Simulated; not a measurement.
# WGe2As4 monolayer in a perpendicular field

Wanted: the out-of-plane response of the WGe2As4 monolayer. A positive field points along +c.

Calculated with an electronic-structure code; plane-wave DFT, PBEsol-D3(BJ), built-in PAW, in the first sound run; inputs show where later runs differ.

## 1. The structure

The cell holds 7 atoms: 4 As, 2 Ge and 1 W. Its edges and angles: a = 3.730 Å, b = 3.730 Å, c = 49.778 Å, α = 90.0°, β = 90.0°, γ = 120.0°. Vacuum lies along c.

## 2. Relaxation

The starting cell is a guess, so the in-plane lattice and the atoms are relaxed first, with the slab cut off from its images along the normal.

input.yaml

```yaml
crystal:
  lattice:
    - [3.73, 0.0, 0.0]
    - [-1.865, 3.2302747561, 0.0]
    - [0.0, 0.0, 49.7784718071]
  atoms:
    - { symbol: As, position: [0.0, 0.0, 0.4057979136] }
    - { symbol: Ge, position: [0.3333333333, 0.6666666667, 0.4231346983] }
    - { symbol: As, position: [0.3333333333, 0.6666666667, 0.4697411913] }
    - { symbol: W, position: [0.0, 0.0, 0.5] }
    - { symbol: As, position: [0.3333333333, 0.6666666667, 0.5302588087] }
    - { symbol: Ge, position: [0.3333333333, 0.6666666667, 0.5768653017] }
    - { symbol: As, position: [0.0, 0.0, 0.5942020864] }
  periodic: [true, true, false]
kpoints:
  mp_grid: { grid: [12, 12, 1] }
hamiltonian:
  xc: pbesol
  dispersion: d3bj
scf:
  occupations: { method: fermi_dirac, width: 0.05 }
  convergence: { dr2_threshold: 1.0e-09 }
relax:
  f_tol: 0.004
  max_steps: 90
  cell: {}
output:
  write_potential: true
  write_density: true
  volumetric_format: npy
```

Started as:

```bash
$ dft run input.yaml --threads 4 --pin off --max-ram 12288MiB --backend cpu --events-out ev --progress --plain --runs-dir out
```

Numbers of over 12 decimals in the logs are rounded to 6 here.

What it wrote:

```text
Warning: relax.cell: scf.convergence.dr2_threshold = 1e-9 eV is looser than the 1.8640561457e-10 eV advised for a relaxation that steers and ends on the stress (1e-10 eV for each atom of the cell: 7, times the square of relax.cell.stress_2d_tol = 0.05 N/m over 19.4 Å (the atoms' height at the walk's start and 5 Å past either face), 2.580e-2 GPa, over a crystal's default 0.05). What an SCF threshold leaves in a stress goes as its square root, and in the free energy as the threshold itself, and one threshold admits the most on a small cell: [figures from the program's tests cut] Set scf.convergence.dr2_threshold to 1.8640561457e-10 eV or tighter. [rest of the remark cut]
Engine: dft, x86_64-unknown-linux-gnu
Pseudopotentials: kind: paw
Pseudopotential: As, paw, valence charge 15, recommended cutoff 420 eV (normal), As.paw
Pseudopotential: Ge, paw, valence charge 14, recommended cutoff 420 eV (normal), Ge.paw
Pseudopotential: W, paw, valence charge 14, recommended cutoff 420 eV (normal), W.paw
Functional definition: PBEsol
  exchange = pbesol_x
  correlation = pbesol_c
Crystal: 7 atoms, lattice volume = 599.777 Å³
Basis set: ecut = 420 eV, 11771 PW (Γ), exchange–correlation on 50×50×720 points (8 copies of the dense FFT grid, shifted against one another)
Bands: 62, of which v1, the nominal top of the filled ones, is band 51 counted from 1 (50 counted from 0)
Symmetry: 12 space group operations
Space group: P-6m2 (ITA 187), of the structure as read, at distance tolerance 8.4e-5 Å
k-points: 19 of 144 (time reversal used)
Non-local potential: As, projectors of the file, l = 0: 2, l = 1: 2, l = 2: 3, l = 3: 1
Non-local potential: Ge, projectors of the file, l = 0: 2, l = 1: 2, l = 2: 3, l = 3: 1
Non-local potential: W, projectors of the file, l = 0: 3, l = 1: 2, l = 2: 2, l = 3: 1
PAW form: soft (Blöchl's): semilocal exchange-correlation on the pseudo side does not see the compensation charge
PAW frozen core: As, regenerated for the run's functional, and the local potential with it (the file was generated under x = pbe(κ = 0.804, μ = 0.219515), c = pbe(β = 0.066725))
PAW frozen core: Ge, regenerated for the run's functional, and the local potential with it (the file was generated under x = pbe(κ = 0.804, μ = 0.219515), c = pbe(β = 0.066725))
PAW frozen core: W, regenerated for the run's functional, and the local potential with it (the file was generated under x = pbe(κ = 0.804, μ = 0.219515), c = pbe(β = 0.066725))
PAW one-centre angular grid: As, 590 points (default); XC on 64 Gauss nodes
PAW one-centre angular grid: Ge, 590 points (default); XC on 64 Gauss nodes
PAW one-centre angular grid: W, 590 points (default); XC on 64 Gauss nodes
Initial density: superposition of atomic densities (neutral atoms: chi_scale 0, normalization atom), corrected by the library's trained network
Initial wavefunctions: pseudopotential atomic-orbital guess
Functional: x = pbesol(κ = 0.804, μ = 0.123457), c = pbesol(β = 0.046)
SCF iter   1: F=—  HF=-38016.512291 eV  |F-HF|=—  |Δ(HF+E_count)|=         —  Δρ=3.75e-3  dr2=9.15e-1  ethr=1.77e-3  ⟨swp⟩=11.7  Hψ=6214  notcnv=0  defer=15
preconditioner: auto → LDOS  [insulator: Δε(μ)=0.371 eV  Ē_g=8.797 eV  σ=0.050 eV  W_gap=0.95  n_scr=86 (ndim 8)  ℏωp=8.8 eV  f_vac=0.738  D(μ)=0.05/eV (n_scr^D=2)  ε∞_Penn≈2.0  β→1.0]
SCF iter   2: F=—  HF=-38017.573386 eV  |F-HF|=—  |Δ(HF+E_count)|=    1.06e0  Δρ=1.56e-2  dr2=2.33e1  ethr=8.97e-4  ⟨swp⟩=6.1  Hψ=2878  notcnv=0  defer=62  recentre
SCF iter   3: F=—  HF=-38016.441122 eV  |F-HF|=—  |Δ(HF+E_count)|=    1.13e0  Δρ=1.88e-3  dr2=2.67e-1  ethr=8.97e-4  ⟨swp⟩=5.4  Hψ=2055  notcnv=0  defer=68
SCF iter   4: F=—  HF=-38016.414898 eV  |F-HF|=—  |Δ(HF+E_count)|=   2.62e-2  Δρ=7.99e-4  dr2=2.30e-2  ethr=2.62e-4  ⟨swp⟩=3.9  Hψ=1869  notcnv=0  defer=69
SCF iter   5: F=—  HF=-38016.411981 eV  |F-HF|=—  |Δ(HF+E_count)|=   2.92e-3  Δρ=2.05e-4  dr2=1.73e-3  ethr=2.26e-5  ⟨swp⟩=2.6  Hψ=1593  notcnv=0  defer=69
SCF iter   6: F=—  HF=-38016.411816 eV  |F-HF|=—  |Δ(HF+E_count)|=   1.66e-4  Δρ=1.43e-4  dr2=4.76e-4  ethr=1.70e-6  ⟨swp⟩=3.0  Hψ=1932  notcnv=0  defer=69
SCF iter   7: F=—  HF=-38016.411784 eV  |F-HF|=—  |Δ(HF+E_count)|=   3.21e-5  Δρ=5.26e-5  dr2=1.34e-4  ethr=4.66e-7  ⟨swp⟩=2.8  Hψ=1561  notcnv=0  defer=69
SCF iter   8: F=—  HF=-38016.411767 eV  |F-HF|=—  |Δ(HF+E_count)|=   1.69e-5  Δρ=2.77e-5  dr2=3.03e-5  ethr=1.32e-7  ⟨swp⟩=2.9  Hψ=1477  notcnv=0  defer=69
SCF iter   9: F=—  HF=-38016.411769 eV  |F-HF|=—  |Δ(HF+E_count)|=   2.55e-6  Δρ=6.38e-6  dr2=6.66e-7  ethr=2.97e-8  ⟨swp⟩=3.1  Hψ=2214  notcnv=0  defer=69
SCF iter  10: F=—  HF=-38016.411800 eV  |F-HF|=—  |Δ(HF+E_count)|=   3.04e-5  Δρ=2.02e-6  dr2=2.14e-8  ethr=6.52e-10  ⟨swp⟩=3.2  Hψ=2473  notcnv=0  defer=69
SCF iter  11: F=—  HF=-38016.411800 eV  |F-HF|=—  |Δ(HF+E_count)|=   4.58e-8  Δρ=5.82e-7  dr2=1.94e-9  ethr=2.10e-11  ⟨swp⟩=3.8  Hψ=2730  notcnv=0  defer=69
SCF iter  12: F=-38016.411800 eV  HF=-38016.411800 eV  |F-HF|=2.79e-9  |Δ(HF+E_count)|=  9.02e-10  Δρ=1.87e-7  dr2=1.69e-10  ethr=1.00e-12  ⟨swp⟩=11.6  Hψ=8493  notcnv=0
SCF 1 converged in 12 iterations: F = -38016.411800 eV  dr2 = 1.69e-10
  greatest PAW one-centre occupation: 1.000 electrons in one spin orbital (limit 2), on the W atom at site 3 (counted from 0), in its partial waves of l = 0
relax step   1: F+E_penalty+E_count = -38016.41179975 eV  Δ(F+E_penalty+E_count) = +0.000e0 eV  max|allowed force component| = 2.504e0 eV/Å  Δτ_max = 0.0000 Å  P = -4.372 N/m  Ω = 599.777 Å³  fix = [c, alpha, beta]  reactions: c -0.000 N/m  (12 SCF iters, accepted)
Crystal: 7 atoms, lattice volume = 574.380 Å³
Basis set: ecut = 420 eV, 11003 PW (Γ), exchange–correlation on 50×50×720 points (8 copies of the dense FFT grid, shifted against one another)
Initial density: handed on by an earlier stage of this run
Initial wavefunctions: those handed on with the density
iter 1 solved again at ethr=5.33e-4 eV; its pass at ethr=3.10e-3 eV (dr2=5.44e-1 eV) is discarded
SCF iter   1: F=—  HF=-38017.416264 eV  |F-HF|=—  |Δ(HF+E_count)|=         —  Δρ=7.51e-3  dr2=5.46e-1  ethr=5.33e-4  ⟨swp⟩=3.2  Hψ=7756  notcnv=0
preconditioner: auto → LDOS  [insulator: Δε(μ)=0.156 eV  Ē_g=8.861 eV  σ=0.050 eV  W_gap=0.58  n_scr=74 (ndim 8)  ℏωp=9.0 eV  f_vac=0.730  D(μ)=0.84/eV (n_scr^D=8)  ε∞_Penn≈2.0  β→1.0]
SCF iter   2: F=—  HF=-38017.520777 eV  |F-HF|=—  |Δ(HF+E_count)|=   1.05e-1  Δρ=6.99e-3  dr2=1.35e0  ethr=5.33e-4  ⟨swp⟩=6.1  Hψ=3490  notcnv=0  defer=20  recentre
[...]
SCF iter  13: F=-38017.576415 eV  HF=-38017.576415 eV  |F-HF|=3.35e-10  |Δ(HF+E_count)|=  2.91e-11  Δρ=1.01e-7  dr2=1.51e-10  ethr=1.00e-12  ⟨swp⟩=8.1  Hψ=6644  notcnv=0
SCF 3 converged in 13 iterations: F = -38017.576415 eV  dr2 = 1.51e-10
relax step   3: F+E_penalty+E_count = -38017.57641500 eV  Δ(F+E_penalty+E_count) = -3.135e-1 eV  max|allowed force component| = 2.455e-1 eV/Å  Δτ_max = 0.1954 Å  P = -1.092 N/m  Ω = 555.022 Å³  energy of the carried Pulay correction = +2.139e-3 eV  fix = [c, alpha, beta]  reactions: c -0.000 N/m  (13 SCF iters, accepted)
[...]
relax step   4: F+E_penalty+E_count = -38017.58259935 eV  Δ(F+E_penalty+E_count) = -6.184e-3 eV  max|allowed force component| = 5.391e-2 eV/Å  Δτ_max = 0.0239 Å  P = -0.389 N/m  Ω = 554.780 Å³  energy of the carried Pulay correction = +2.151e-3 eV  fix = [c, alpha, beta]  reactions: c -0.000 N/m  (10 SCF iters, accepted)
[...]
relax step   5: F+E_penalty+E_count = -38017.58306115 eV  Δ(F+E_penalty+E_count) = -4.618e-4 eV  max|allowed force component| = 7.443e-3 eV/Å  Δτ_max = 0.0034 Å  P = +0.002 N/m  Ω = 553.739 Å³  energy of the carried Pulay correction = +2.203e-3 eV  fix = [c, alpha, beta]  reactions: c +0.000 N/m  (8 SCF iters, accepted)
[...]
relax step   6: F+E_penalty+E_count = -38017.58306521 eV  Δ(F+E_penalty+E_count) = -4.058e-6 eV  max|allowed force component| = 8.013e-4 eV/Å  Δτ_max = 0.0004 Å  P = -0.001 N/m  Ω = 553.761 Å³  energy of the carried Pulay correction = +2.202e-3 eV  fix = [c, alpha, beta]  reactions: c -0.000 N/m  (6 SCF iters, accepted)
Basis set: ecut = 420 eV, 10613 PW (Γ), exchange–correlation on 48×48×720 points (8 copies of the dense FFT grid, shifted against one another)
Initial wavefunctions: pseudopotential atomic-orbital guess (no wavefunctions were taken with the density)
iter 1 solved again at ethr=7.46e-7 eV; its pass at ethr=3.10e-3 eV (dr2=7.61e-4 eV) is discarded
SCF iter   1: F=—  HF=-38017.581162 eV  |F-HF|=—  |Δ(HF+E_count)|=         —  Δρ=3.82e-5  dr2=1.42e-6  ethr=7.46e-7  ⟨swp⟩=6.4  Hψ=10662  notcnv=0
eigensolver tolerance schedule: the retry pair's looser diagonalisation over-reported the residual by 534.55 of it (diagonalisation noise at 0.15 of the residual, at the tolerance the schedule requests for it); recorded, not acted on — ethr = c·dr2/N_el stays at c = 1.0e-1
preconditioner: auto → Resta (q_TF=auto, 2.058 Å⁻¹)  ε∞=2.1  [insulator: Δε(μ)=0.653 eV  Ē_g=8.819 eV  σ=0.050 eV  W_gap=1.00  n_scr=62 (ndim 8)  ℏωp=9.2 eV  f_vac=0.724  D(μ)=0.01/eV (n_scr^D=0)  ε∞_Penn≈2.1  vacuum switching on, ρ_ref=5.6e-3 e/Å³]
SCF iter   2: F=—  HF=-38017.581141 eV  |F-HF|=—  |Δ(HF+E_count)|=   2.05e-5  Δρ=2.47e-5  dr2=1.08e-6  ethr=1.39e-9  ⟨swp⟩=4.3  Hψ=3428  notcnv=0
SCF iter   3: F=—  HF=-38017.581141 eV  |F-HF|=—  |Δ(HF+E_count)|=   2.58e-7  Δρ=9.85e-6  dr2=1.07e-6  ethr=1.06e-9  ⟨swp⟩=2.6  Hψ=2206  notcnv=0
SCF iter   4: F=—  HF=-38017.581141 eV  |F-HF|=—  |Δ(HF+E_count)|=   7.41e-8  Δρ=6.78e-6  dr2=2.16e-6  ethr=1.05e-9  ⟨swp⟩=3.0  Hψ=1764  notcnv=0
SCF iter   5: F=—  HF=-38017.581141 eV  |F-HF|=—  |Δ(HF+E_count)|=   1.49e-7  Δρ=3.28e-6  dr2=2.81e-7  ethr=1.05e-9  ⟨swp⟩=2.1  Hψ=1409  notcnv=0
SCF iter   6: F=—  HF=-38017.581141 eV  |F-HF|=—  |Δ(HF+E_count)|=   3.37e-8  Δρ=9.80e-7  dr2=2.20e-8  ethr=2.76e-10  ⟨swp⟩=2.2  Hψ=1606  notcnv=0
SCF iter   7: F=-38017.581141 eV  HF=-38017.581141 eV  |F-HF|=2.47e-10  |Δ(HF+E_count)|=   2.55e-9  Δρ=2.36e-7  dr2=2.21e-10  ethr=1.00e-12  ⟨swp⟩=14.2  Hψ=10651  notcnv=0
SCF 7 converged in 7 iterations: F = -38017.581141 eV  dr2 = 2.21e-10
relax step   7: F+E_penalty+E_count = -38017.58114111 eV  Δ(F+E_penalty+E_count) = +1.924e-3 eV  max|allowed force component| = 8.456e-4 eV/Å  Δτ_max = 0.0000 Å  P = -0.009 N/m  Ω = 553.761 Å³  fix = [c, alpha, beta]  reactions: c -0.000 N/m  stress off target by 8.59e-3 N/m on what of the cell is left free  SCF on the basis re-selected at this cell (its energy is not comparable with the rows above)  (7 SCF iters)
basis re-selected at this cell: Δ(F+E_penalty+E_count) = +1.924e-3 eV, ΔP = -0.007 N/m vs the last step (what re-selecting the basis moved, of the pressure what is left beyond the Pulay correction that the steps carried, after the strain that the cell walked since its last selection, with what the two solves' SCF thresholds leave and, on support functions, any second-order correction that the steps lacked; it is no measure of the basis error at this ecutwfc). The dense FFT grid was sized anew with the basis: this SCF ran on 24×24×360 points, the steps before it on 25×25×360, so part of this shift can come from that change (see relax.cell in the input reference). [rest of the remark cut]
SCF converged after 7 iterations
Free energy (F): -38017.581141 eV
Harris-Foulkes:  -38017.581141 eV  (|F-HF|=2.47e-10)
Internal energy: -38017.581036 eV  (E = F + TS)
E sigma→0 (E₀):  -38017.581088 eV
Entropy (-TS):   -0.000105 eV (-0.015 meV/atom)
Fermi energy:    -4.607830 eV
--- Per-component energies (eV) ---
  E_band       = -2957.547666
  E_kinetic    = 1090.607655
  E_local      = -721572.477726  (includes V_loc(G=0)·N_el)
  E_nonlocal   = -1826.032022
  E_hartree    = 359934.910552
  E_xc         = -731.158461
  E_vxc        = -686.733676  (∫ρ·V_xc dr)
  E_paw        = -19568.448182  (= ΣΔE_a)
  E_vpaw       = 167.270129  (= ΣTr[D̂ρ^β])
  E_aug_tail   = 0.000579  (compensation charges beyond the density's cutoff)
  E_ewald      = 344651.338054
  E_disp       = -2.244864  (pairwise vdW)
  E_core_change = 5.923379  (= ΣΔE_core)
  E_smearing   = -0.000105  (= −TS)
  E_closure    = 0.000000  (closes the sum)
  Σ components = -38017.581141   (vs F -38017.581141, Δ=0.00e0)
--- Forces (eV/Å), atoms counted from 1 ---
  atom   1  As     0.00000000    -0.00000000    -0.00078771
  atom   2  Ge    -0.00000000    -0.00000000     0.00084558
  atom   3  As    -0.00000000    -0.00000000    -0.00041123
  atom   4  W      0.00000000    -0.00000000    -0.00000000
  atom   5  As    -0.00000000    -0.00000000     0.00041123
  atom   6  Ge    -0.00000000    -0.00000000    -0.00084558
  atom   7  As     0.00000000    -0.00000000     0.00078771
  max |Σ_I F_I| component: 1.49e-16 eV/Å
--- 2D stress c σ (N/m, compression-positive) ---
       -0.008591       0.000000       0.000000
        0.000000      -0.008591      -0.000000
        0.000000      -0.000000      -0.000000
  P = ½ c Tr σ = -0.0086 N/m
--- Band table (eV; the first three rows and the last of 19) ---
  k-point 0: bands = [... 47 lower, -4.9653, -4.9653, -4.9283, -4.9283, -2.4391, -2.4380, -1.8493, -1.8493, ... 7 higher]
  k-point 1: bands = [... 47 lower, -5.6406, -5.1856, -5.1411, -5.0523, -2.3477, -2.2898, -1.6841, -1.6698, ... 7 higher]
  k-point 2: bands = [... 47 lower, -5.8675, -5.6663, -5.6110, -5.2250, -2.8741, -2.7563, -1.9759, -1.7774, ... 7 higher]
  k-point 18: bands = [... 47 lower, -7.6077, -6.7019, -5.9899, -4.9343, -4.2753, -4.0482, -3.1009, -2.9191, ... 7 higher]
  the weakly bound empty levels are not read free of the cell's end (no_gap_told)
--- Relaxed structure (6 steps of the walk, 6 accepted, 1 SCFs on fresh bases) ---
  F+E_penalty+E_count = -38017.58114111 eV   max|allowed force component| = 8.456e-4 eV/Å   (the final SCF, on the basis selected at the relaxed cell)
  cell:  # Å, volume = 553.7608 Å³
    - [3.584058, -8.101423197753012e-18, 0]
    - [-1.792029, 3.103885, 0]
    - [0, 0, 49.7784718071]
  atoms:
    - { symbol: As, position: [1.2386517533737067e-17, -5.1357255561990634e-17, 0.398456] }
    - { symbol: Ge, position: [0.333333, 0.666667, 0.422338] }
    - { symbol: As, position: [0.333333, 0.666667, 0.470566] }
    - { symbol: W, position: [1.0573552618555009e-17, -5.1357255561990634e-17, 0.500000] }
    - { symbol: As, position: [0.333333, 0.666667, 0.529434] }
    - { symbol: Ge, position: [0.333333, 0.666667, 0.577662] }
    - { symbol: As, position: [8.760587703372919e-18, -5.1357255561990634e-17, 0.601544] }
```

Elapsed: 2.7 min, on 4 threads of Intel Xeon Platinum 8488C (Sapphire Rapids), shared host; peak memory 1.5 GiB.

Step by step:

| step | energy less that of the first step (eV) | largest force component (eV/Å) | volume (Å³) |
| --- | --- | --- | --- |
| 1 | 0.0000 | 2.5040 | 599.78 |
| 2 | -0.8512 | 2.0302 | 574.38 |
| 3 | -1.1646 | 0.2455 | 555.02 |
| 4 | -1.1708 | 0.0539 | 554.78 |
| 5 | -1.1713 | 0.0074 | 553.74 |
| 6 | -1.1713 | 0.0008 | 553.76 |
| 7* | -1.1693 | 0.0008 | 553.76 |

Relaxation steps marked * repeat the geometry before them on a plane-wave basis chosen anew for their cell, so energy and pressure can jump there.

The run keeps the 12 symmetry operations that it works with, so distortions that break them were not tested.

| cell as run | before | after | change |
| --- | --- | --- | --- |
| a (Å) | 3.730 | 3.584 | -3.9 % |
| b (Å) | 3.730 | 3.584 | -3.9 % |

The atoms that moved most (Å, along periodic axes as changes of fractional coordinates times the final cell, across vacuum about the mean position):

| atom | dx | dy | dz | length |
| --- | --- | --- | --- | --- |
| As7 | 0.000 | 0.000 | 0.365 | 0.365 |
| As1 | 0.000 | 0.000 | -0.365 | 0.365 |
| As3 | 0.000 | 0.000 | 0.041 | 0.041 |
| As5 | 0.000 | 0.000 | -0.041 | 0.041 |
| Ge6 | 0.000 | 0.000 | 0.040 | 0.040 |
| Ge2 | 0.000 | 0.000 | -0.040 | 0.040 |

The relaxed structure:

```cif
data_structure
_symmetry_space_group_name_H-M 'P 1'
_symmetry_Int_Tables_number 1
_cell_length_a 3.5841
_cell_length_b 3.5841
_cell_length_c 49.7785
_cell_angle_alpha 90.000
_cell_angle_beta 90.000
_cell_angle_gamma 120.000
_cell_volume 553.76
loop_
_atom_site_label
_atom_site_type_symbol
_atom_site_fract_x
_atom_site_fract_y
_atom_site_fract_z
_atom_site_occupancy
As1 As 0.00000 0.00000 0.39846 1
Ge2 Ge 0.33333 0.66667 0.42234 1
As3 As 0.33333 0.66667 0.47057 1
W4 W 0.00000 0.00000 0.50000 1
As5 As 0.33333 0.66667 0.52943 1
Ge6 Ge 0.33333 0.66667 0.57766 1
As7 As 0.00000 0.00000 0.60154 1
```

This step gave:

| Quantity | Value |
| --- | --- |
| energy at zero smearing | -38017.5811 eV |

The lattice constant a goes from 3.730 to 3.584 Å.

(Part 1 of 4 ends here.)

[Logs are printed without paths, hosts, clocks, repeated set-up lines and the standing remarks that a program may print on its own settings, such as how far it seeks lower states.]

[Hosts, paths, dates, database ids (printed as entryN), source tags and the programs' standing remarks are cut or masked in the printed files.]

[Maps of the electrostatic potential energy from the program leave out the sawtooth potential of an applied field or a dipole correction, so their vacuum need not be flat; planar profiles and work functions include it.]
